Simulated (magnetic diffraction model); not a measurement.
## Solving a magnetic structure from powder neutron data: SrCeGa

Space group P-3m1 (no. 164), a = 5.0560 Å, c = 8.0180 Å.

| site | atom | x | y | z |
| --- | --- | --- | --- | --- |
| 1a | Ce | 0 | 0 | 0 |
| 1b | Ce | 0 | 0 | 1/2 |
| 2d | Sr | 2/3 | 1/3 | 0.2511 |
| 2d | Ga | 2/3 | 1/3 | 0.7495 |

The compound is invented for this exercise: a known structure type with other elements, its cell scaled to their sizes and not relaxed.

Only Ce is taken to order (form factors of Ce3+); orders and moment sizes are assumed, and not adapted to the symmetry. Radiation: neutrons of λ = 4.2 Å, 5° to 80°; isotropic B of 0.5 Å² (Ce), 0.58 Å² (Sr) and 0.56 Å² (Ga). Simulated constant-wavelength pattern: nuclear and magnetic terms add, the magnetic one as |2.695 fm × Σ f S⊥ exp(2πi Q·r) exp(−B s²)|², summed over all Q at one angle with the factor 1/(sin²θ cos θ). For collinear order S is the moment m, which repeats by lattice and centring translations R with the sign exp(−2πi k·R). Free-ion form factors, Sears's scattering lengths of 1992, no absorption; a label names one of the reflections at its angle. The strongest nuclear line in the range is 100, and lines under 0.2 are left out.

Above the ordering temperature:

```csv
2θ (°),index,I
57.32,(1 0 0),20.8
63.18,(0 0 2),100.0
66.25,(1 0 1),0.3
```

Below it (cell unchanged):

```
2θ (°)      I
 30.37   63.3
 57.32   20.8
 63.18  100.0
 66.25   55.4
```

**Question.** Find the propagation vector, then choose among these models:
A. collinear moments along [120], 1.5 μB on Ce; signs + at (0, 0, 0), − at (0, 0, 1/2)
B. collinear moments along [100], 1.5 μB on Ce; signs + at (0, 0, 0), − at (0, 0, 1/2)
C. collinear moments along [100], 1.5 μB on Ce; signs + at (0, 0, 0), + at (0, 0, 1/2)
D. collinear moments along [120], 1.5 μB on Ce; signs + at (0, 0, 0), + at (0, 0, 1/2)

No line moves, and magnetic intensity falls on nuclear lines such as the one at 66.25°; new lines at (0 0 1) have whole indices that obey the lattice centring, at places with no nuclear intensity to speak of, so the magnetic cell equals the chemical primitive cell: k = 0.

Magnetic intensity, observed (below minus above) and for each model:

| 2θ (°) | index | observed | A | B | C | D |
| --- | --- | --- | --- | --- | --- | --- |
| 30.37 | (0 0 1) | 63.3 | 63.3 | 63.3 | <0.2 | <0.2 |
| 57.32 | (1 0 0) | <0.2 | <0.2 | <0.2 | 28.7 | 28.7 |
| 63.18 | (0 0 2) | <0.2 | <0.2 | <0.2 | 16.1 | 16.1 |
| 66.25 | (1 0 1) | 55.0 | 55.0 | 55.0 | <0.2 | <0.2 |

Models A and B match alike on every line, so these data can't choose among them (such ties are often domains of one structure).

The structure used: k = (0 0 0), collinear moments along [120], 1.5 μB on Ce; signs + at (0, 0, 0), − at (0, 0, 1/2).

[Logs are printed without paths, hosts, clocks, repeated set-up lines and the standing remarks that a program may print on its own settings, such as how far it seeks lower states.]
